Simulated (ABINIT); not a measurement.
# Calculated records

```
! title: SiSnTeSe2 (P4/mmm): zone-centre phonons
! method: DFT LDA, scalar-relativistic, plane waves, HGH norm-conserving pseudopotentials
! program: ABINIT 10.8.3
! settings of one run: cutoff 20 Ha, 6×6×4 k-mesh, nonlocal form Legendre, fermi-dirac occupations, smearing width 0.01 Ha, q point (0, 0, 0), tolvrs 1.00e-10
! notes: The structure was built from a prototype and need not be the compound’s stable phase. The program’s warnings: Pseudopotential file pspxc: 1, not equal TO input ixc: 7 
. These are harmonic frequencies: anharmonic shifts and widths and the lattice’s thermal expansion are left out. Spin-orbit coupling is left out, which can matter for the heavy elements here. The HGH files keep few electrons and have no core correction, which is cheap but rough for Sn. In a metal the frequencies hang on the k mesh and the smearing, most of all near Kohn anomalies.
! space group after relaxation: P4/mmm
! volume per atom: 24.1 Å³
! highest optical zone-centre mode (no LO-TO term): 255.0 cm⁻¹
! lowest optical zone-centre mode: -137.9 cm⁻¹
! imaginary optical modes at the zone centre (no q mesh in this session): yes
CELL_PARAMETERS angstrom
4.75384 0.00000 0.00000
0.00000 4.75384 0.00000
0.00000 0.00000 5.34051
ATOMIC_POSITIONS crystal
Sn 0.00000 0.00000 0.00000
Si 0.50000 0.50000 0.50000
Se 0.50000 0.00000 0.50000
Se 0.00000 0.50000 0.50000
Te 0.50000 0.50000 0.00000
```

Wall times in the study that this comes from, which may hold more runs than are used here (ABINIT, LDA, SiSnTeSe2, 5 atoms), on shared hosts:

| run | k-mesh | cutoff | hardware | wall time |
| --- | --- | --- | --- | --- |
| single point | 4×4×4 | 20 Ha | 4 MPI ranks of Arm Neoverse V2 | 8.9 s |
| relax cell and atoms | 4×4×4 | 21 Ha | 4 MPI ranks of Arm Neoverse V2 | 2.3 min |
| relax cell and atoms | 6×6×4 | 26 Ha | 4 MPI ranks of Arm Neoverse V2 | 3.8 min |
| single point | 6×6×4 | 20 Ha | 4 MPI ranks of Arm Neoverse V2 | 26 s |
| zone-centre linear response | 6×6×4 | 20 Ha | 4 MPI ranks of Arm Neoverse V2 | 4.6 min |
| zone-centre analysis | 6×6×4 | 20 Ha | 1 thread of Arm Neoverse V2 | 0.49 s |

Each time is that of one step. Some steps read the files of earlier runs, which need not all be listed here.

[Host names and launcher messages were left out of these logs when they were recorded.]

[Logs are printed without paths, hosts, clocks, repeated set-up lines and the standing remarks that a program may print on its own settings, such as how far it seeks lower states.]

[Hosts, paths, dates, database ids (printed as entryN), source tags and the programs' standing remarks are cut or masked in the printed files.]
